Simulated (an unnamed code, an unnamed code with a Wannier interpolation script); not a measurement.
# From a coarse GW mesh to bands everywhere: MoSO (2H monolayer (Janus)), part 2 of 2

Aim: the G0W0 bands of MoSO (2H monolayer (Janus)) along the symmetry lines, with the gap off the mesh.

unnamed code; PBE, Wannier functions and G0W0, plane waves, PAW. Known limits of the many-body steps: not at the basis limit; no spin-orbit coupling.

So far. Step 3 (Wannier functions (Mo:4d O:2p S:3p) on 24×24×1): Near the gap the model misses directly solved bands by 0.0 meV r.m.s. and by 0 meV at most in the window tested. This tests the starting bands, not the corrections carried with them. Step 4 (G0W0 at every point of the mesh: 12×12×1 mesh, 364 …): The gap on the mesh goes from 1.09 eV to 1.88 eV, a correction of +0.79 eV.

### 5. Interpolating the corrections

A script adds the corrections, carried to the Wannier functions and back, to the PBE levels, along the path and on a 26×26×1 mesh.

| Quantity | Value |
| --- | --- |
| G0W0 gap over the zone | 1.882 eV |
| valence top at | Γ |
| conduction bottom at | K |
| starting gap over the zone | 1.087 eV |
| least direct G0W0 gap | 2.940 eV |
| G0W0 gap on the mesh | 1.882 eV |
| valence width, start | 6.969 eV |
| valence width, G0W0 | 7.332 eV |
| gap by a rigid shift | 1.882 eV |

Levels solved directly plus the interpolated quasiparticle correction. Limits: finite bands, cutoff and mesh; gap short on this mesh; no spin-orbit coupling. Quasiparticle bands along the path, in eV, zero at the valence-band top of each set:

```tsv
point	band 10	band 11	band 12	band 13	band 14
Γ	-3.68	-2.34	-2.34	0.00	2.95
halfway	-4.55	-3.06	-2.77	-1.16	2.43
M	-4.98	-3.19	-2.43	-1.24	2.76
halfway	-4.46	-3.67	-3.18	-1.10	2.34
K	-5.01	-4.08	-3.28	-1.06	1.88
halfway	-4.35	-3.45	-2.80	-1.24	2.28
Γ	-3.68	-2.34	-2.34	0.00	2.95
```

The same for PBE:

```tsv
point	band 10	band 11	band 12	band 13	band 14
Γ	-3.24	-2.21	-2.21	0.00	2.04
M	-4.85	-2.81	-2.15	-1.12	1.94
K	-4.76	-3.81	-3.02	-1.04	1.09
Γ	-3.24	-2.21	-2.21	0.00	2.04
```

The first set of quasiparticle bands as a text plot (rows in eV):

```
    2.7 |+++++++      ++++++++++++                         ++++++
    2.3 |       ++++++            +++        ++++++++++++++
    1.9 |                            ++++++++
    1.4 |
    1.0 |
    0.6 |
    0.2 |***                                                    *
   -0.3 |   ****                                           *****
   -0.7 |       **                                       **
   -1.1 |         **      *********************     *****
   -1.6 |           ******                     *****
   -2.0 |
   -2.4 |*****        *********                          ********
   -2.8 |   **********         ***             **********  **
   -3.3 |         *****************************     *******
   -3.7 |*******                   *              **     ********
   -4.1 |       **                  **************    ***
   -4.5 |       ****            ********     *********
   -5.0 |*******    ************        **********    ***********
   -5.4 |   ********           ************       ****   ****
   -5.8 |           ******              ***       *******
   -6.3 |                 **************   *******  *****
   -6.7 | **************                     *******     *******
   -7.1 |*              *********************                   *
         Γ                   M           K                      Γ
```

Wannier model on a dense mesh, Gaussian width 0.15 eV. Limits: finite bands, cutoff and mesh; gap short on this mesh; no spin-orbit coupling. The density of states by energy, zero at the valence-band top of each set; read off at these points; values in states/eV/cell:

```tsv
energy (eV)	G0W0	PBE
-8.00	0	0
-7.70	2.4e-4	0
-7.40	0.254	2.5e-5
-7.10	1.47	0.120
-6.80	2.44	1.81
-6.50	2.48	2.56
-6.20	2.90	2.47
-5.90	1.24	2.56
-5.60	2.51	1.32
-5.30	3.71	2.47
-5.20	3.88	2.33
-4.90	3.37	4.60
-4.80	3.83	4.35
-4.60	3.39	2.94
-4.30	1.73	2.77
-4.00	1.03	1.45
-3.70	1.19	0.899
-3.40	1.50	0.978
-3.10	5.24	1.58
-2.80	3.31	5.24
-2.50	1.61	3.80
-2.20	0.0733	1.39
-1.90	1.2e-4	0.00882
-1.60	0.420	0.0791
-1.30	3.81	3.51
-1.00	1.29	2.09
-0.70	0.394	0.426
-0.40	0.351	0.364
-0.10	0.316	0.315
0.00	0.203	0.197
0.20	0.0131	0.0122
0.60	0	0
0.90	0	0.0176
1.20	0	0.464
1.50	6.6e-5	2.47
1.80	0.0972	3.69
2.10	0.708	4.91
2.40	4.07	2.83
2.70	2.97	2.41
2.90	4.75	2.02
3.00	4.38	2.21
3.30	2.66	2.64
```

Corrections by starting level (eV, on the run's own energy scale, so only their differences matter):

```tsv
start	correction
-6.97	−0.32
-6.19	−0.20
-5.44	−0.17
-4.95	−0.20
-4.72	−0.04
-3.98	−0.21
-3.02	−0.22
-2.58	−0.29
-2.22	−0.23
-1.10	+0.002
-0.13	+0.04
1.29	+0.84
1.58	+0.83
1.99	+0.90
2.15	+0.90
2.69	+0.80
3.26	+0.92
3.93	+0.90
```

### 6. PBE+SOC bands, for comparison

The many-body steps leave out spin-orbit coupling, so its effect is taken from a two-component run, with twice the bands.

This step: DFT, PBE with spin-orbit coupling, plane waves, PAW.

File input.yaml:

```yaml
crystal:
  lattice:
    - [3.0000207014, 0.0, 0.0]
    - [-1.5000103507, 2.5980941393, 0.0]
    - [0.0, 0.0, 28.8]
  atoms:
    - { symbol: Mo, position: [0.3333333333, 0.6666666667, 0.5083344831] }
    - { symbol: O, position: [0.6666666667, 0.3333333333, 0.5482179955] }
    - { symbol: S, position: [0.6666666667, 0.3333333333, 0.4517820045] }
  periodic: [true, true, false]
kpoints:
  mp_grid: { grid: [12, 12, 1] }
  band_path:
    path:
      - [0, 0, 0]
      - [0.5, 0, 0]
      - [0.3333333333333, 0.3333333333333, 0]
      - [0, 0, 0]
    npoints: 10
hamiltonian:
  xc: pbe
scf:
  occupations: { method: fermi_dirac, width: 0.02 }
  n_extra_bands: 10
magnetization:
  noncollinear: true
  spin_orbit: true
output:
  eigenvalues: true
  forces: true
  stress: true
```

Command:

```bash
> dft run input.yaml --threads 4 --pin off --max-ram 18432MiB --backend cpu --events-out ev --progress --plain --runs-dir out
```

Numbers of over 12 decimals in the logs are rounded to 6 here.

The program printed:

```text
[...]
non-collinear run that drives no moment, with spin-orbit: no starting moment large enough to seed its density (crystal.atoms[].spin), no starting occupations that ask for one, no magnetisation constraint and no magnetic field, so the semilocal B_xc is pinned to zero
Crystal: 3 atoms, lattice volume = 224.477 Å³
Basis set: ecut = 420 eV, 4249 PW (Γ), exchange–correlation on 48×48×400 points (8 copies of the dense FFT grid, shifted against one another)
Bands: 36, of which v1, the nominal top of the filled ones, is band 26 counted from 1 (25 counted from 0)
Symmetry: 6 space group operations + 6 with time reversal
[...]
k-points: 19 of 144 (time reversal used)
Projection manifold: j_resolved (fully-relativistic pseudo-atomic orbitals)
[...]
SCF iter   1: F=—  HF=-6431.409284 eV  |F-HF|=—  |Δ(HF+E_count)|=         —  Δρ=6.99e-2  dr2=1.41e1  dr2_m=0.00e0 (ungated)  ethr=3.10e-3  |M|=0.00e0 ∫|m|=0.00e0 μB  |m|>n=0.0e0 m-floor=0.0e0 τ_xc=0.0e0  β_m=0.30  ⟨swp⟩=20.9  Hψ=6878  notcnv=0
[...]
SCF iter  10: F=-6428.128187 eV  HF=-6428.128187 eV  |F-HF|=3.08e-9  |Δ(HF+E_count)|=   3.24e-7  Δρ=8.52e-6  dr2=5.95e-8  dr2_m=0.00e0 (ungated)  ethr=3.85e-10  |M|=0.00e0 ∫|m|=0.00e0 μB  |m|>n=0.0e0 m-floor=0.0e0 τ_xc=0.0e0  ⟨swp⟩=23.9  Hψ=6457  notcnv=0
SCF 1 converged in 10 iterations: F = -6428.128187 eV  dr2 = 5.95e-8
[...]
SCF converged after 10 iterations
Magnetization: |M| = 0.0000 μB,  M = (+0.0000, +0.0000, +0.0000) μB
Absolute magnetization: 0.0000 μB (∫|m|)
  site 0: m = (+0.0000, +0.0000, +0.0000) μB, |m| = 0.0000 μB  (R = 0.86 Å)
  site 1: m = (+0.0000, +0.0000, +0.0000) μB, |m| = 0.0000 μB  (R = 0.86 Å)
  site 2: m = (+0.0000, +0.0000, +0.0000) μB, |m| = 0.0000 μB  (R = 0.98 Å)
Free energy (F): -6428.128187 eV
[...]
Internal energy: -6428.128187 eV  (E = F + TS)
E sigma→0 (E₀):  -6428.128187 eV
Fermi energy:    -5.260623 eV
[...]
--- Forces (eV/Å), atoms counted from 1 ---
  atom   1  Mo     0.00000000    -0.00000000     0.00065705
  atom   2  O      0.00000000    -0.00000000     0.00108701
  atom   3  S      0.00000000    -0.00000000    -0.00172427
  max |Σ_I F_I| component: 1.98e-5 eV/Å
--- 2D stress c σ (N/m, compression-positive) ---
        0.002387       0.000000       0.000000
       -0.000000       0.002387       0.000000
        0.000000       0.000000       0.000000
  P = ½ c Tr σ = 0.0024 N/m
--- Band table (eV; the first three rows and the last of 19) ---
  k-point 0: bands = [... 22 lower, -7.9918, -7.9918, -5.7962, -5.7962, -3.7619, -3.7619, -3.7535, -3.7535, ... 6 higher]
  k-point 1: bands = [... 22 lower, -8.1161, -8.0933, -5.9230, -5.9224, -3.8570, -3.7865, -3.7235, -3.6791, ... 6 higher]
  k-point 2: bands = [... 22 lower, -8.2944, -8.2712, -6.3495, -6.3391, -4.0226, -4.0059, -3.7743, -3.7379, ... 6 higher]
  k-point 18: bands = [... 22 lower, -8.8269, -8.8065, -6.9057, -6.7660, -4.7139, -4.7085, -3.0518, -3.0002, ... 6 higher]
```

It took 27 s on 4 threads of Arm Neoverse V1, shared host; peak memory 1.1 GiB; 1.8 min of CPU time.

Numbers from this step:

```
filled bands         : 26
gap                  : 1.082 eV
valence top at       : Γ
conduction bottom at : K
least direct gap     : 2.028 eV
```

The gap stands −0.01 eV against PBE.

The electronic bands at the labelled points (eV, zero at the top of the highest nominally filled band):

```tsv
point	band 23	band 24	band 25	band 26	band 27	band 28	band 29	band 30
Γ	-2.20	-2.20	0.00	0.00	2.03	2.03	2.04	2.04
halfway	-2.55	-2.53	-1.11	-1.09	1.61	1.70	1.93	1.94
M	-2.15	-2.15	-1.12	-1.12	1.93	1.93	2.13	2.13
halfway	-2.86	-2.85	-1.09	-0.99	1.49	1.53	2.46	2.59
K	-3.03	-3.01	-1.11	-0.97	1.08	1.09	2.74	2.80
halfway	-2.47	-2.42	-1.22	-1.15	1.49	1.54	2.08	2.15
Γ	-2.20	-2.20	0.00	0.00	2.03	2.03	2.04	2.04
```

### 7. Outcome

* PBE gap: 1.09 eV
* G0W0 gap over the zone: 1.88 eV, indirect
* least direct G0W0 gap, in the model: 2.94 eV
* with the spin-orbit change: 1.88 eV
* GW settings: 12×12×1 mesh, 364 empty bands, screening to 80 eV
* known limits: not at the basis limit; no spin-orbit coupling

In words: The Wannier model follows the PBE bands to under 1 meV r.m.s. near the gap. The G0W0 gap over the zone is 1.88 eV, indirect, from Γ to K; on the mesh alone it is 1.88 eV, nearly the same. The valence width in the model goes from 6.97 eV to 7.33 eV. PBE+SOC gives a gap of 1.08 eV on the same path, a spin-orbit change of −0.01 eV that would bring the G0W0 gap to 1.88 eV. Bands and cutoff are finite, so the gap is not at the basis limit. The miss can reach some tenths of an eV and take either sign; the mesh is an error of its own. Above the frozen window of the model the interpolated levels need not meet the computed ones, even at points of the mesh.

[Paths, hosts, dates, memory and timing lines, banners, echoed tables and standing remarks are left out of the program output.]

[Logs are printed without paths, hosts, clocks, repeated set-up lines and the standing remarks that a program may print on its own settings, such as how far it seeks lower states.]

[Runs of the session that timed out or met a known fault of the program may be left out.]

[Hosts, paths, dates, database ids (printed as entryN), source tags and the programs' standing remarks are cut or masked in the printed files.]
